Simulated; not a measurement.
# How fast states decay through NaMg2AgF6, part 2 of 3

Aim: relax a made-up compound, NaMg2AgF6, and see how good a tunnel barrier it would be. It is built by putting Na for part of the Ag in the MgAgF3 structure of space group R-3c, with the volume rescaled by atomic radii. The parent structure comes from the Materials Project.

PBE DFT, plane waves, PAW files (the session's first sound run).

So far. Step 2 (Relaxing the new crystal): The largest force component on a free atom ends at 3.8e-4 eV/Å. Step 3 (Band edges): The searched edges give 2.90 eV, as on the mesh.

The structure was built from a prototype and need not be the compound's stable phase.

### 4. Decaying states in the gap

This step: PBE DFT, plane waves, PAW files; complex bands by layer matching along the plane's normal.

The same crystal is laid in a cell whose first two vectors span the (101) plane (indices of the standard conventional cell, whose axes can be ordered otherwise than in the bulk input). At fixed energy and wavevector in the plane the solver finds all kz, real and complex. A few wavevectors are listed, (0, 0), (0, 0.4062) and (-0.5, -0.0938) in units of the plane's reciprocal vectors; the slowest state needn't be among them.

input.yaml

```yaml
crystal:
  lattice:
    - [5.572295254, 0.0, 0.0]
    - [2.786147627, 4.853518189, 0.0]
    - [2.786147627, -1.599379728, 4.553003435]
  atoms:
    - { symbol: Mg, position: [0.0023534988, 0.9964697518, 0.9988232506] }
    - { symbol: Mg, position: [0.9976465012, 0.5035302482, 0.5011767494] }
    - { symbol: Na, position: [0.5, 0.75, 0.25] }
    - { symbol: Ag, position: [0.5, 0.25, 0.75] }
    - { symbol: F, position: [0.5, 0.75, 0.8294575587] }
    - { symbol: F, position: [0.0794575587, 0.75, 0.6705424413] }
    - { symbol: F, position: [0.9205424413, 0.75, 0.25] }
    - { symbol: F, position: [0.9352256523, 0.25, 0.3147743477] }
    - { symbol: F, position: [0.5, 0.25, 0.1852256523] }
    - { symbol: F, position: [0.0647743477, 0.25, 0.75] }
kpoints:
  mp_grid: { grid: [6, 6, 6] }
scf:
  occupations: { method: fixed }
hamiltonian:
  xc: pbe
output:
  eigenvalues: true
  transmission:
    leads: [[0, 0]]
    kpoints: [[0.0, 0.0], [0.0, 0.4062], [-0.5, -0.0938]]
    e_range: [-1.0, 3.9]
    de: 0.12
```

Command:

```
$ dft run input.yaml --threads 2 --pin off --max-ram 4096MiB --backend cpu --events-out ev --progress --plain --runs-dir out
```

Numbers of over 12 decimals in the logs are rounded to 6 here.

What it wrote:

```text
[...]
Crystal: 10 atoms, lattice volume = 123.137 Å³
Basis set: ecut = 420 eV, 2421 PW (Γ)
Bands: 55, of which v1, the nominal top of the filled ones, is band 45 counted from 1 (44 counted from 0)
Symmetry: 6 space group operations
[...]
k-points: 32 of 216 (time reversal used)
[...]
SCF iter   1: F=—  HF=-17786.636874 eV  |F-HF|=—  |Δ(HF+E_count)|=         —  Δρ=1.38e-3  dr2=1.67e-3  ethr=1.77e-3  ⟨swp⟩=4.9  Hψ=5553  notcnv=0  defer=256
[...]
SCF iter   6: F=-17786.636766 eV  HF=-17786.636766 eV  |F-HF|=5.13e-8  |Δ(HF+E_count)|=   9.53e-7  Δρ=1.02e-5  dr2=8.88e-8  ethr=1.11e-10  ⟨swp⟩=8.7  Hψ=7590  notcnv=0
SCF 1 converged in 6 iterations: F = -17786.636766 eV  dr2 = 8.88e-8
[...]
transmission: 8 of 24 steps passed
transmission: 16 of 24 steps passed
transmission: 24 of 24 steps passed
SCF converged after 6 iterations
Free energy (F): -17786.636766 eV
[...]
Internal energy: -17786.636766 eV  (E = F + TS)
E sigma→0 (E₀):  -17786.636766 eV
Fermi energy:    4.735637 eV
[...]
--- Band table (eV; the first three rows and the last of 32) ---
  k-point 0: bands = [... 41 lower, 4.0847, 4.1891, 4.3945, 4.3945, 7.6385, 12.5418, 15.1139, 15.4551, ... 6 higher]
  k-point 1: bands = [... 41 lower, 4.1378, 4.2754, 4.4119, 4.4697, 8.0024, 12.5129, 14.6553, 14.8469, ... 6 higher]
  k-point 2: bands = [... 41 lower, 4.1904, 4.3899, 4.4969, 4.6287, 8.8728, 12.0069, 14.2569, 14.4622, ... 6 higher]
  k-point 31: bands = [... 41 lower, 4.2809, 4.5488, 4.6069, 4.6484, 9.9049, 11.9697, 12.9641, 13.2679, ... 6 higher]
--- Transmission ---
  basis      : 241 plane waves across, 8 finite elements along
  points     : 3, as listed
  energies   : 41 from -1.000000 to 3.800000 eV about the Fermi level, 0.120000 eV apart; the leads are filled to 1.451436 eV, and channels, transmission and decay are at 1.400000 eV
  crystal 0  : Mg2F6Ag1Na1, at the sites [0, 0], period 4.5530 Å: whole cells are its period
    offset         : up to 0.0000 Å between an atom of the period and one for which it stands
    channels       : 0.000000e0 a spin
    conductance    : none, the energies end too early or step too widely for 300 K: set another output.transmission.e_range or a lower de, or, where they end at an eighth of basis.ecutwfc, a higher one
    slowest decay  : 0.3934 /Å at (0.0000, 0.0000)
```

Wall time 56 s (2 threads of Intel Xeon Platinum 8488C (Sapphire Rapids), shared host); peak memory 0.79 GiB.

Numbers from this step:

* free energy: -17786.6368 eV
* level to which the leads are filled: 1.451 eV from the Fermi level
* decay constant at the filling level, zone centre: 0.3934 Å⁻¹
* decay constant at the filling level, slowest listed point: 0.3934 Å⁻¹

K parallel (0, 0); values up to 1.5 1/Å, a degenerate pair printed once or twice; energies at which all values exceed this have no row. The Im kz of the slowest decaying states by energy, zero at the highest filled level on the SCF mesh:

| energy (eV) | decay 1 (Å⁻¹) | decay 2 (Å⁻¹) | decay 3 (Å⁻¹) | decay 4 (Å⁻¹) |
| --- | --- | --- | --- | --- |
| -1.00 | 0.401 | 0.479 | 0.482 | 0.512 |
| -0.76 | 0.338 | 0.339 | 0.456 | 0.504 |
| -0.64 | 0.213 | 0.414 | 0.515 | 0.710 |
| -0.40 | 0.201 | 0.364 | 0.432 | 0.519 |
| -0.28 | 0.293 | 0.434 | 0.626 | 0.973 |
| -0.04 | 0.270 | 0.444 | 0.624 | 0.786 |
| 0.20 | 0.324 | 0.423 | 0.446 | 0.785 |
| 0.32 | 0.386 | 0.446 | 0.473 | 0.852 |
| 0.56 | 0.441 | 0.471 | 0.549 | 0.924 |
| 0.68 | 0.437 | 0.504 | 0.579 | 0.931 |
| 0.92 | 0.427 | 0.557 | 0.629 | 0.927 |
| 1.16 | 0.412 | 0.599 | 0.669 | 0.913 |
| 1.28 | 0.403 | 0.617 | 0.686 | 0.911 |
| 1.52 | 0.382 | 0.650 | 0.715 | 0.909 |
| 1.64 | 0.370 | 0.664 | 0.728 | 0.908 |
| 1.88 | 0.341 | 0.690 | 0.749 | 0.907 |
| 2.12 | 0.305 | 0.713 | 0.766 | 0.905 |
| 2.24 | 0.284 | 0.723 | 0.774 | 0.904 |
| 2.48 | 0.232 | 0.743 | 0.786 | 0.901 |
| 2.60 | 0.198 | 0.752 | 0.790 | 0.900 |
| 2.84 | 0.0918 | 0.769 | 0.796 | 0.895 |
| 3.08 | 0.792 | 0.889 | 1.00 | 1.08 |
| 3.20 | 0.797 | 0.885 | 1.00 | 1.08 |
| 3.44 | 0.803 | 0.877 | 1.00 | 1.08 |
| 3.56 | 0.806 | 0.872 | 1.01 | 1.09 |
| 3.80 | 0.810 | 0.861 | 1.01 | 1.09 |

K parallel (0, 0.4062); values up to 1.5 1/Å, a degenerate pair printed once or twice; energies at which all values exceed this have no row. The Im kz of the slowest decaying states by energy, zero at the highest filled level on the SCF mesh:

| energy (eV) | decay 1 (Å⁻¹) | decay 2 (Å⁻¹) | decay 3 (Å⁻¹) | decay 4 (Å⁻¹) |
| --- | --- | --- | --- | --- |
| -1.00 | 0.410 | 0.482 | 0.485 | 0.506 |
| -0.64 | 0.185 | 0.365 | 0.393 | 0.459 |
| -0.28 | 0.161 | 0.161 | 0.314 | 0.575 |
| -0.04 | 0.179 | 0.394 | 0.702 | 0.733 |
| 0.08 | 0.199 | 0.341 | 0.474 | 0.711 |
| 0.32 | 0.363 | 0.504 | 0.594 | 0.709 |
| 0.68 | 0.480 | 0.663 | 0.690 | 0.715 |
| 1.04 | 0.553 | 0.682 | 0.789 | 0.815 |
| 1.40 | 0.604 | 0.667 | 0.847 | 0.930 |
| 1.76 | 0.643 | 0.643 | 0.876 | 0.893 |
| 2.12 | 0.611 | 0.672 | 0.855 | 0.884 |
| 2.48 | 0.573 | 0.695 | 0.830 | 0.889 |
| 2.72 | 0.544 | 0.707 | 0.811 | 0.896 |
| 3.08 | 0.494 | 0.721 | 0.772 | 0.916 |
| 3.44 | 0.433 | 0.727 | 0.731 | 0.939 |
| 3.80 | 0.353 | 0.681 | 0.736 | 0.957 |

K parallel (-0.5, -0.0938); values up to 1.5 1/Å, a degenerate pair printed once or twice; energies at which all values exceed this have no row. The Im kz of the slowest decaying states by energy, zero at the highest filled level on the SCF mesh:

| energy (eV) | decay 1 (Å⁻¹) | decay 2 (Å⁻¹) | decay 3 (Å⁻¹) | decay 4 (Å⁻¹) |
| --- | --- | --- | --- | --- |
| -1.00 | 0.435 | 0.441 | 0.450 | 0.509 |
| -0.64 | 0.145 | 0.297 | 0.300 | 0.421 |
| -0.28 | 0.188 | 0.706 | 0.767 | 0.772 |
| -0.04 | 0.160 | 0.747 | 0.761 | 0.819 |
| 0.08 | 0.248 | 0.273 | 0.354 | 0.781 |
| 0.32 | 0.442 | 0.445 | 0.511 | 0.804 |
| 0.68 | 0.599 | 0.600 | 0.654 | 0.790 |
| 1.04 | 0.697 | 0.739 | 0.747 | 0.777 |
| 1.40 | 0.701 | 0.743 | 0.771 | 0.889 |
| 1.76 | 0.669 | 0.755 | 0.776 | 0.933 |
| 2.12 | 0.640 | 0.726 | 0.802 | 0.964 |
| 2.48 | 0.609 | 0.700 | 0.821 | 0.980 |
| 2.72 | 0.587 | 0.682 | 0.830 | 0.986 |
| 3.08 | 0.549 | 0.654 | 0.838 | 0.993 |
| 3.44 | 0.504 | 0.621 | 0.840 | 0.987 |
| 3.80 | 0.446 | 0.582 | 0.836 | 0.978 |

At the listed wavevectors the last open channel is at -0.04 eV and the next at +2.96 eV on the grid. At +1.40 eV, the grid energy nearest the filling level (the middle of the gap on the SCF mesh), the slowest state at the listed wavevectors decays with κ = 0.393 Å⁻¹, its amplitude falling by e over 2.5 Å. Through 1 nm of this crystal that state's transmission falls by exp(−2 × 0.393 Å⁻¹ × 10 Å) = 3.8e-4.

### 5. Decay over the two-dimensional zone

The listed points could miss the slowest state, so one energy near mid-gap is solved on a mesh of 8×8.

input.yaml, as its differences from that of step 4:

```diff
@@ -24,6 +24,2 @@
   eigenvalues: true
-  transmission:
-    leads: [[0, 0]]
-    kpoints: [[0.0, 0.0], [0.0, 0.4062], [-0.5, -0.0938]]
-    e_range: [-1.0, 3.9]
-    de: 0.12
+  transmission: { leads: [[0, 0]], kmesh: [8, 8], e_range: [1.45, 1.46], de: 0.05 }
```

What it wrote:

```text
[...]
Crystal: 10 atoms, lattice volume = 123.137 Å³
Basis set: ecut = 420 eV, 2421 PW (Γ)
Bands: 55, of which v1, the nominal top of the filled ones, is band 45 counted from 1 (44 counted from 0)
Symmetry: 6 space group operations
[...]
k-points: 32 of 216 (time reversal used)
[...]
SCF iter   1: F=—  HF=-17786.636874 eV  |F-HF|=—  |Δ(HF+E_count)|=         —  Δρ=1.38e-3  dr2=1.67e-3  ethr=1.77e-3  ⟨swp⟩=4.9  Hψ=5553  notcnv=0  defer=256
[...]
SCF iter   6: F=-17786.636766 eV  HF=-17786.636766 eV  |F-HF|=5.13e-8  |Δ(HF+E_count)|=   9.53e-7  Δρ=1.02e-5  dr2=8.88e-8  ethr=1.11e-10  ⟨swp⟩=8.7  Hψ=7590  notcnv=0
SCF 1 converged in 6 iterations: F = -17786.636766 eV  dr2 = 8.88e-8
[...]
transmission: 24 of 204 steps passed
transmission: 48 of 204 steps passed
[...]
transmission: 204 of 204 steps passed
SCF converged after 6 iterations
Free energy (F): -17786.636766 eV
[...]
Internal energy: -17786.636766 eV  (E = F + TS)
E sigma→0 (E₀):  -17786.636766 eV
Fermi energy:    4.735637 eV
[...]
--- Band table (eV; the first three rows and the last of 32) ---
  k-point 0: bands = [... 41 lower, 4.0847, 4.1891, 4.3945, 4.3945, 7.6385, 12.5418, 15.1139, 15.4551, ... 6 higher]
  k-point 1: bands = [... 41 lower, 4.1378, 4.2754, 4.4119, 4.4697, 8.0024, 12.5129, 14.6553, 14.8469, ... 6 higher]
  k-point 2: bands = [... 41 lower, 4.1904, 4.3899, 4.4969, 4.6287, 8.8728, 12.0069, 14.2569, 14.4622, ... 6 higher]
  k-point 31: bands = [... 41 lower, 4.2809, 4.5488, 4.6069, 4.6484, 9.9049, 11.9697, 12.9641, 13.2679, ... 6 higher]
--- Transmission ---
  basis      : 241 plane waves across, 6 finite elements along
  points     : 34, standing for a mesh of 8 x 8
  energies   : 1 from 1.450000 to 1.450000 eV about the Fermi level; the leads are filled to 1.451436 eV, and channels, transmission and decay are at 1.450000 eV
[...]
channels       : 0.000000e0 a spin
    conductance    : none, crystal 0 has no channel at the energies, or these end too early or step too widely for 300 K: set another output.transmission.e_range or a lower de, or, where they end at an eighth of basis.ecutwfc, a higher one
    slowest decay  : 0.3890 /Å at (0.0000, 0.0000)
```

Wall time 40 s (2 threads); peak memory 0.85 GiB.

This step gave:

```yaml
least_decay_constant_on_the_mesh: 0.389 Å⁻¹
```

Slowest decay constant (1/Å; 0 where a channel is open) over k1 and k2. At 1.4500 eV from the Fermi level.

Values, 8 rows by 8 columns:
```
0.685 0.753 0.759 0.633 0.611 0.590 0.588 0.625
0.665 0.753 0.700 0.590 0.511 0.482 0.508 0.575
0.685 0.722 0.588 0.482 0.422 0.422 0.479 0.575
0.736 0.625 0.508 0.422 0.389 0.422 0.508 0.625
0.685 0.575 0.479 0.422 0.422 0.482 0.588 0.722
0.665 0.575 0.508 0.482 0.511 0.590 0.700 0.753
0.685 0.625 0.588 0.590 0.611 0.633 0.759 0.753
0.736 0.722 0.700 0.633 0.609 0.633 0.700 0.722
```
Columns: k1 (b1) from -0.5 to 0.375; rows upwards: k2 (b2) from -0.5 to 0.375.

The least value on the mesh is 0.389 Å⁻¹ at +1.45 eV. At that energy the listed points give about 0.389 Å⁻¹ by interpolation, so the mesh holds no clearly slower state.

### 6. Band edges at another level, cutoff 1320 eV

This step: PBE DFT, plane waves, norm-conserving files.

The edges again with norm-conserving files, at the same atoms. Against that run the cutoff is 1320 eV against 420.

input.yaml

```yaml
crystal:
  lattice:
    - [2.7861476268, 1.6085830824, 4.5792029081]
    - [-2.7861476268, 1.6085830824, 4.5792029081]
    - [0.0, -3.2171661647, 4.5792029081]
  atoms:
    - { symbol: Mg, position: [-0.0011767494, -0.0011767494, -0.0011767494] }
    - { symbol: Mg, position: [0.5011767494, 0.5011767494, 0.5011767494] }
    - { symbol: Na, position: [0.25, 0.25, 0.25] }
    - { symbol: Ag, position: [0.75, 0.75, 0.75] }
    - { symbol: F, position: [0.8294575587, 0.25, 0.6705424413] }
    - { symbol: F, position: [0.6705424413, 0.8294575587, 0.25] }
    - { symbol: F, position: [0.25, 0.6705424413, 0.8294575587] }
    - { symbol: F, position: [0.3147743477, 0.1852256523, 0.75] }
    - { symbol: F, position: [0.1852256523, 0.75, 0.3147743477] }
    - { symbol: F, position: [0.75, 0.3147743477, 0.1852256523] }
kpoints:
  mp_grid: { grid: [6, 6, 6] }
  band_path: { path: [VBM, CBM], npoints: 30 }
scf:
  occupations: { method: fixed }
hamiltonian:
  xc: pbe
  pseudopotentials: { kind: nc }
output:
  eigenvalues: true
```

What it wrote:

```text
[...]
Crystal: 10 atoms, lattice volume = 123.137 Å³
Basis set: ecut = 1320 eV, 13455 PW (Γ)
Bands: 55, of which v1, the nominal top of the filled ones, is band 45 counted from 1 (44 counted from 0)
Symmetry: 6 space group operations
[...]
k-points: 32 of 216 (time reversal used)
[...]
SCF iter   1: F=—  HF=-12817.484248 eV  |F-HF|=—  |Δ(HF+E_count)|=         —  Δρ=1.90e-1  dr2=3.37e1  ethr=3.10e-3  ⟨swp⟩=5.0  Hψ=6765  notcnv=0  defer=255
[...]
SCF iter  10: F=-12804.903285 eV  HF=-12804.903285 eV  |F-HF|=2.38e-10  |Δ(HF+E_count)|=   2.31e-7  Δρ=3.66e-6  dr2=1.25e-8  ethr=1.11e-10  ⟨swp⟩=12.1  Hψ=8036  notcnv=0
SCF 1 converged in 10 iterations: F = -12804.903285 eV  dr2 = 1.25e-8
[...]
SCF converged after 10 iterations
Free energy (F): -12804.903285 eV
[...]
Internal energy: -12804.903285 eV  (E = F + TS)
E sigma→0 (E₀):  -12804.903285 eV
Fermi energy:    4.695323 eV
[...]
--- Band table (eV; the first three rows and the last of 32) ---
  k-point 0: bands = [... 41 lower, 4.0466, 4.1526, 4.3548, 4.3548, 7.5973, 12.5055, 15.0758, 15.4174, ... 6 higher]
  k-point 1: bands = [... 41 lower, 4.1000, 4.2384, 4.3723, 4.4297, 7.9617, 12.4761, 14.6135, 14.8065, ... 6 higher]
  k-point 2: bands = [... 41 lower, 4.1531, 4.3506, 4.4593, 4.5885, 8.8332, 11.9674, 14.2148, 14.4220, ... 6 higher]
  k-point 31: bands = [... 41 lower, 4.2490, 4.3733, 4.4674, 4.4674, 9.4476, 11.1807, 14.4739, 14.7574, ... 6 higher]
```

Elapsed: 3.3 min, on 2 threads; peak memory 1.1 GiB.

Numbers from this step:

```
free energy        : -12804.9033 eV
Fermi energy       : 4.695 eV
gap on the k-mesh  : 2.902 eV
gap on path        : 2.901 eV, by band count; negative where bands overlap
direct gap on path : 3.243 eV
```

The electronic bands at the labelled points (eV, zero at the Fermi level (highest filled level under fixed occupations); v1 is the highest filled band, c1 the lowest empty one):

| point | v4 | v3 | v2 | v1 | c1 | c2 |
| --- | --- | --- | --- | --- | --- | --- |
| VBM | -0.45 | -0.29 | -0.08 | 0.00 | 5.24 | 7.23 |
| halfway | -0.55 | -0.35 | -0.29 | -0.18 | 3.75 | 7.78 |
| CBM | -0.65 | -0.54 | -0.34 | -0.34 | 2.90 | 7.81 |

The searched edges give 2.90 eV, as on the mesh.

(Part 2 of 3 ends here.)

[Logs are printed without paths, hosts, clocks, repeated set-up lines and the standing remarks that a program may print on its own settings, such as how far it seeks lower states.]

[Hosts, paths, dates, database ids (printed as entryN), source tags and the programs' standing remarks are cut or masked in the printed files.]
